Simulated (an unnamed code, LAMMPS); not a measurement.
# Which site? a vacancy of O in glassy 32SiO2-46B2O3-11MgO-11CaO (mol %) (137 atoms), part 2 of 3

At which site of glassy 32SiO2-46B2O3-11MgO-11CaO (mol %) (137 atoms) does a vacancy of O cost least, and what about the site decides it?

unnamed code; Kohn-Sham DFT, PBE, PAW (set soft_2), plane waves.

The cell: 12 Si, 34 B, 4 Mg, 4 Ca and 83 O. The quench rate of 1000 K/ps is orders of magnitude faster than experiment. The network of bonds at the start is that of the classical potential that made the cell. Only the Γ point is sampled, in a cell whose shortest periodic width is 11 Å.

So far. Step 2 (Single point at the start): The r.m.s. force at the start is 1.1 eV/Å. Step 3 (Relaxation): The relaxation converged after 22 steps, 12.0 eV below its start, with a largest force component of 0.048 eV/Å.

## 5. Vacancy of O, site O58

The site has 2 bonded neighbours (B2) at 1.36 Å on average, by cutoffs that count no bonds between two metal atoms or like ions. The change is made in the relaxed cell and the atoms are relaxed again, with spin allowed.

input.yaml reads:

```yaml
crystal:
  lattice:
    - [11.46434, 0.0, 0.0]
    - [0.0, 11.46434, 0.0]
    - [0.0, 0.0, 11.46434]
  atoms:
    [... atom lines 1 to 54 left out ...]
    - { symbol: O, position: [0.94179, 0.10944, 0.32911] }
    - { symbol: O, position: [0.69846, 0.02894, 0.58264] }
    - { symbol: O, position: [0.70663, 0.41685, 0.51623] }
    - { symbol: O, position: [0.67002, 0.65547, 0.11061] }
    - { symbol: O, position: [0.46521, 0.24003, 0.85226] }
    - { symbol: O, position: [0.2488, 0.34423, 0.66155] }
    - { symbol: O, position: [0.44684, 0.8214, 0.13145] }
    [... atom lines 62 to 136 left out ...]
magnetization:
  spin_polarized: true
kpoints:
  mp_grid: { grid: [1, 1, 1] }
hamiltonian:
  xc: pbe
scf:
  occupations: { method: fermi_dirac, width: 0.025 }
  lower_state_search: "off"
output:
  forces: true
  eigenvalues: true
relax:
  f_tol: 0.05
  max_steps: 90
```

Command:

```sh
$ dft run input.yaml --threads 4 --pin off --max-ram 15872MiB --backend cpu --events-out ev --progress --plain --runs-dir out
```

Numbers of over 12 decimals in the logs are rounded to 6 here.

Log:

```text
[...]
Crystal: 136 atoms, lattice volume = 1506.771 Å³
Basis set: ecut = 420 eV, 29423 PW (Γ), exchange–correlation on 160×160×160 points (8 copies of the dense FFT grid, shifted against one another)
Bands: 498, of which v1, the nominal top of the filled ones, is band 361 counted from 1 (360 counted from 0)
Symmetry: 1 space group operations
[...]
k-points: 1
[...]
Starting moments: Σ|m| = 1.2 μB on 2 of 136 sites
[...]
SCF iter   1: F=—  HF=-74627.052377 eV  |F-HF|=—  |Δ(HF+E_count)|=         —  Δρ=5.84e-2 (↑5.84e-2 ↓5.82e-2)  dr2=2.77e2  dr2_m=1.12e-1  M=0.000 μB ∫|m|=0.292 μB  β_m=0.30  ethr=3.10e-3  ⟨swp⟩=9.0  Hψ=4825  notcnv=0  defer=232
[...]
spin=Collinear: Resta preconditioning applied to the charge; magnetization (m = ρ↑ − ρ↓) channel mixes plain (no charge-response kernel on spin).
SCF iter   2: F=—  HF=-74574.893613 eV  |F-HF|=—  |Δ(HF+E_count)|=    5.22e1  Δρ=3.13e-2 (↑3.09e-2 ↓3.13e-2)  dr2=7.38e1  dr2_m=5.68e-2  M=0.000 μB ∫|m|=0.212 μB  β_m=0.30  ethr=3.10e-3  ⟨swp⟩=4.0  Hψ=1894  notcnv=0  defer=242
SCF iter   3: F=—  HF=-74557.187141 eV  |F-HF|=—  |Δ(HF+E_count)|=    1.77e1  Δρ=1.70e-2 (↑1.67e-2 ↓1.70e-2)  dr2=1.87e1  dr2_m=2.91e-2  M=0.000 μB ∫|m|=0.169 μB  β_m=0.30  ethr=3.10e-3  ⟨swp⟩=6.0  Hψ=2666  notcnv=0  defer=262
[...]
SCF iter   7: F=—  HF=-74552.307642 eV  |F-HF|=—  |Δ(HF+E_count)|=   3.70e-2  Δρ=7.65e-4 (↑7.16e-4 ↓7.65e-4)  dr2=1.68e-2  dr2_m=2.64e-3  M=0.000 μB ∫|m|=0.064 μB  β_m=0.30  ethr=1.36e-5  ⟨swp⟩=6.0  Hψ=1680  notcnv=0  defer=262
[...]
spin-set hold released at iteration 7 (site moments contracting): the magnetisation degrees of freedom join the quasi-Newton model from the next iteration; the mixer history was flushed
SCF iter   8: F=—  HF=-74552.313530 eV  |F-HF|=—  |Δ(HF+E_count)|=   5.89e-3  Δρ=5.58e-4 (↑5.30e-4 ↓5.58e-4)  dr2=9.61e-3  dr2_m=1.55e-3  M=0.000 μB ∫|m|=0.048 μB  β_m=0.65  ethr=2.32e-6  ⟨swp⟩=2.0  Hψ=1007  notcnv=0  defer=262
[...]
SCF iter  12: F=-74552.325858 eV  HF=-74552.325860 eV  |F-HF|=1.56e-6  |Δ(HF+E_count)|=   9.92e-6  Δρ=1.03e-5 (↑1.03e-5 ↓9.78e-6)  dr2=4.82e-6  dr2_m=1.86e-7  M=0.000 μB ∫|m|=0.001 μB  ethr=2.29e-9  ⟨swp⟩=17.0  Hψ=6391  notcnv=0
WARN: the starting moments were not kept: the SCF closed with an absolute magnetisation of 6.5e-4 μB, where they sum to 1.2 μB in size (2 sites). That is at most 0.1 of that sum. Measured as dr2_m measures the in/out step, that magnetisation stands 4.8e-8 eV from none, [...]
SCF 1 converged in 12 iterations: F = -74552.325858 eV  dr2 = 4.82e-6
[...]
relax step   1: F+E_penalty+E_count = -74552.32585837 eV  Δ(F+E_penalty+E_count) = +0.000e0 eV  max|allowed force component| = 1.756e0 eV/Å  Δτ_max = 0.0000 Å  (12 SCF iters, dr2 threshold 6.25e-5 eV, accepted)
[... from here on, the SCF cycles and remarks between the steps are left out ...]
relax step   2: F+E_penalty+E_count = -74553.14350227 eV  Δ(F+E_penalty+E_count) = -8.176e-1 eV  max|allowed force component| = 1.618e0 eV/Å  Δτ_max = 0.1947 Å  (6 SCF iters, dr2 threshold 1.00e-4 eV, accepted)
relax step   3: F+E_penalty+E_count = -74553.82945942 eV  Δ(F+E_penalty+E_count) = -6.860e-1 eV  max|allowed force component| = 6.803e-1 eV/Å  Δτ_max = 0.1987 Å  (6 SCF iters, dr2 threshold 1.00e-4 eV, accepted)
relax step   4: F+E_penalty+E_count = -74554.14474401 eV  Δ(F+E_penalty+E_count) = -3.153e-1 eV  max|allowed force component| = 1.331e0 eV/Å  Δτ_max = 0.1950 Å  (6 SCF iters, dr2 threshold 8.18e-5 eV, accepted)
relax step   5: F+E_penalty+E_count = -74554.26967012 eV  Δ(F+E_penalty+E_count) = -1.249e-1 eV  max|allowed force component| = 3.805e-1 eV/Å  Δτ_max = 0.0821 Å  (6 SCF iters, dr2 threshold 1.00e-4 eV, accepted)
relax step   6: F+E_penalty+E_count = -74554.31067017 eV  Δ(F+E_penalty+E_count) = -4.100e-2 eV  max|allowed force component| = 3.184e-1 eV/Å  Δτ_max = 0.0700 Å  (6 SCF iters, dr2 threshold 1.18e-5 eV, accepted)
relax step   7: F+E_penalty+E_count = -74554.02547070 eV  Δ(F+E_penalty+E_count) = +2.852e-1 eV  max|allowed force component| = 9.026e-1 eV/Å  Δτ_max = 0.2000 Å  (8 SCF iters, dr2 threshold 8.28e-6 eV, rejected (line search))
relax step   8: F+E_penalty+E_count = -74554.37309693 eV  Δ(F+E_penalty+E_count) = -6.243e-2 eV  max|allowed force component| = 1.382e-1 eV/Å  Δτ_max = 0.0779 Å  (10 SCF iters, accepted)
relax step   9: F+E_penalty+E_count = -74554.38202666 eV  Δ(F+E_penalty+E_count) = -8.930e-3 eV  max|allowed force component| = 1.179e-1 eV/Å  Δτ_max = 0.0181 Å  (6 SCF iters, dr2 threshold 3.60e-6 eV, accepted)
relax step  10: F+E_penalty+E_count = -74554.36096178 eV  Δ(F+E_penalty+E_count) = +2.106e-2 eV  max|allowed force component| = 2.098e-1 eV/Å  Δτ_max = 0.1500 Å  (8 SCF iters, dr2 threshold 2.62e-6 eV, rejected (line search))
relax step  11: F+E_penalty+E_count = -74554.39962813 eV  Δ(F+E_penalty+E_count) = -1.760e-2 eV  max|allowed force component| = 4.403e-2 eV/Å  Δτ_max = 0.0728 Å  (8 SCF iters, accepted)
SCF converged after 8 iterations
Magnetization: 0.0000 μB (361.0000 up, 361.0000 down)
Absolute magnetization: 0.0000 μB (∫|ρ↑−ρ↓|, with the PAW one-centre terms)
[...]
Per-site moments (μB) at R_I (Å): [(1.1801479396233864e-9, 0.659457), (1.656599898222666e-10, 0.656242), (1.5037955869100564e-9, 0.671195), (-7.178082454335752e-11, 0.668578), (-1.459697276412833e-9, 0.660178), [...]
Free energy (F): -74554.399628 eV
[...]
Internal energy: -74554.399628 eV  (E = F + TS)
E sigma→0 (E₀):  -74554.399628 eV
Fermi energy:    6.272141 eV
[...]
Σ components = -74554.399628   (vs F -74554.399628, Δ=0.00e0)
--- Forces (eV/Å), atoms counted from 1 ---
  atom   1  Si     0.01937626    -0.02351922     0.00225787
  atom   2  Si     0.00102194     0.00077658    -0.01253012
  atom   3  Si     0.01035132    -0.00478543    -0.02216503
  atom   4  Si    -0.03588673    -0.00183794    -0.02074558
[...]
atom 136  O     -0.00869091     0.01439771     0.01548615
  max |Σ_I F_I| component: 2.83e-4 eV/Å
--- Band table (eV) ---
[...]
--- Relaxed structure (11 steps of the walk, 9 accepted, 0 SCFs on fresh bases) ---
  F+E_penalty+E_count = -74554.39962813 eV   max|allowed force component| = 4.403e-2 eV/Å
  atoms:
    - { symbol: Si, position: [0.180710, 0.672303, 0.781592] }
    - { symbol: Si, position: [0.467417, 0.960438, 0.670576] }
    - { symbol: Si, position: [0.508247, 0.367878, 0.808411] }
    - { symbol: Si, position: [0.275441, 0.392677, 0.388034] }
[...]
- { symbol: O, position: [0.100887, 0.637169, 0.890403] }
```

The job ended after 8.5 min (4 threads of Arm Neoverse V2, shared host; peak memory 3.8 GiB).

The program notes that starting moments were not kept.

The relaxation converged after 11 steps, 2.07 eV below its start, with a largest force component of 0.044 eV/Å.

The surroundings of the place of the removed atom, after relaxation: 11 atoms, nearest first, with positions taken from that point. Atoms keep their numbers of the cell before the removal, where the removed atom was number 58.

| atom | x | y | z | distance (Å) | bonds |
| --- | --- | --- | --- | --- | --- |
| B38 | 0.39 | -0.41 | -0.44 | 0.72 | 3 |
| B30 | -1.04 | 0.52 | 0.03 | 1.16 | 3 |
| O130 | 1.74 | 0.18 | -0.37 | 1.79 | 3 |
| O57 | 0.36 | -1.65 | -0.92 | 1.92 | 2 |
| O101 | -1.30 | 0.74 | 1.39 | 2.04 | 2 |
| O96 | -1.87 | 0.98 | -0.97 | 2.33 | 2 |
| B46 | 2.41 | 0.42 | 0.83 | 2.58 | 3 |
| O116 | -2.17 | -2.01 | 0.79 | 3.06 | 2 |
| O64 | 0.19 | -2.40 | 1.91 | 3.08 | 2 |
| O105 | 2.60 | -0.56 | 1.75 | 3.18 | 2 |
| B40 | -0.14 | -2.90 | -1.32 | 3.19 | 3 |

The column of bonds counts only the pairs O-B within 1.83 Å, O-Si within 2.12 Å, O-Ca within 2.93 Å, O-Mg within 2.52 Å, B-B within 1.90 Å; other neighbours, such as metal atoms beside each other in a compound, aren't counted, and periodic images can show an atom twice.

The largest move is 0.68 Å, by B38.

## 6. Vacancy of O, site O89

The site has 4 bonded neighbours (Ca2MgB) at 2.07 Å on average. 

Input and log are left out; they have the form of those shown for this kind of step.

The job ended after 8 min (4 threads of Arm Neoverse V2, shared host; peak memory 3.8 GiB).

The relaxation converged after 10 steps, 0.132 eV below its start, with a largest force component of 0.049 eV/Å.

The surroundings of the place of the removed atom, after relaxation: 10 atoms, nearest first, with positions taken from that point. Atoms keep their numbers of the cell before the removal, where the removed atom was number 89.

| atom | x | y | z | distance (Å) | bonds |
| --- | --- | --- | --- | --- | --- |
| B33 | 1.04 | 0.51 | -0.53 | 1.27 | 2 |
| Mg50 | -1.27 | -1.14 | 1.35 | 2.18 | 4 |
| O110 | 1.52 | 0.02 | -1.70 | 2.28 | 3 |
| O90 | 1.51 | 1.79 | 0.07 | 2.34 | 3 |
| Ca51 | -0.36 | 1.78 | 1.53 | 2.38 | 6 |
| Ca54 | 0.60 | -2.02 | -1.16 | 2.41 | 4 |
| O111 | 0.14 | -0.56 | 2.53 | 2.59 | 3 |
| O62 | -1.38 | -2.32 | -0.14 | 2.71 | 3 |
| O115 | -1.84 | 0.40 | -2.24 | 2.93 | 2 |
| O123 | -2.54 | 0.39 | 2.24 | 3.41 | 4 |

The column of bonds counts only the pairs O-B within 1.83 Å, O-Si within 2.12 Å, O-Ca within 2.93 Å, O-Mg within 2.48 Å; other neighbours, such as metal atoms beside each other in a compound, aren't counted, and periodic images can show an atom twice.

The largest move is 0.15 Å, by Ca54.

## 7. Vacancy of O, site O96

The site has 2 bonded neighbours (SiB) at 1.49 Å on average. 

Input and log are left out; they have the form of those shown for this kind of step.

Run time: 24 min. Hardware: 4 threads of Arm Neoverse V2, shared host; peak memory 4 GiB.

The relaxation converged after 35 steps, 1.85 eV below its start, with a largest force component of 0.038 eV/Å.

The surroundings of the place of the removed atom, after relaxation: 12 atoms, nearest first, with positions taken from that point. Atoms keep their numbers of the cell before the removal, where the removed atom was number 96.

| atom | x | y | z | distance (Å) | bonds |
| --- | --- | --- | --- | --- | --- |
| B30 | 0.33 | -0.27 | 0.91 | 1.01 | 3 |
| Si12 | -1.18 | 0.33 | -0.43 | 1.30 | 4 |
| O58 | 1.47 | -0.81 | 0.39 | 1.72 | 2 |
| O101 | 0.19 | -0.29 | 2.29 | 2.32 | 2 |
| O120 | -1.24 | 1.91 | -0.89 | 2.45 | 2 |
| O98 | -1.46 | -0.35 | -1.98 | 2.49 | 3 |
| O124 | -2.55 | -0.03 | 0.34 | 2.58 | 2 |
| O85 | 1.09 | 2.15 | 1.17 | 2.68 | 2 |
| O67 | 0.68 | -0.77 | -2.77 | 2.95 | 2 |
| B38 | 2.56 | -1.63 | 0.34 | 3.06 | 3 |
| B16 | -0.63 | -0.52 | -3.07 | 3.18 | 3 |
| O88 | -1.37 | -2.87 | -0.41 | 3.21 | 2 |

The column of bonds counts only the pairs O-B within 1.83 Å, O-Si within 2.08 Å, O-Ca within 2.83 Å, O-Mg within 2.48 Å, B-Si within 2.20 Å; other neighbours, such as metal atoms beside each other in a compound, aren't counted, and periodic images can show an atom twice.

The largest move is 0.81 Å, by Ca54.

[end of part 2 of 3]

[Logs are printed without paths, hosts, clocks, repeated set-up lines and the standing remarks that a program may print on its own settings, such as how far it seeks lower states.]

[Hosts, paths, dates, database ids (printed as entryN), source tags and the programs' standing remarks are cut or masked in the printed files.]
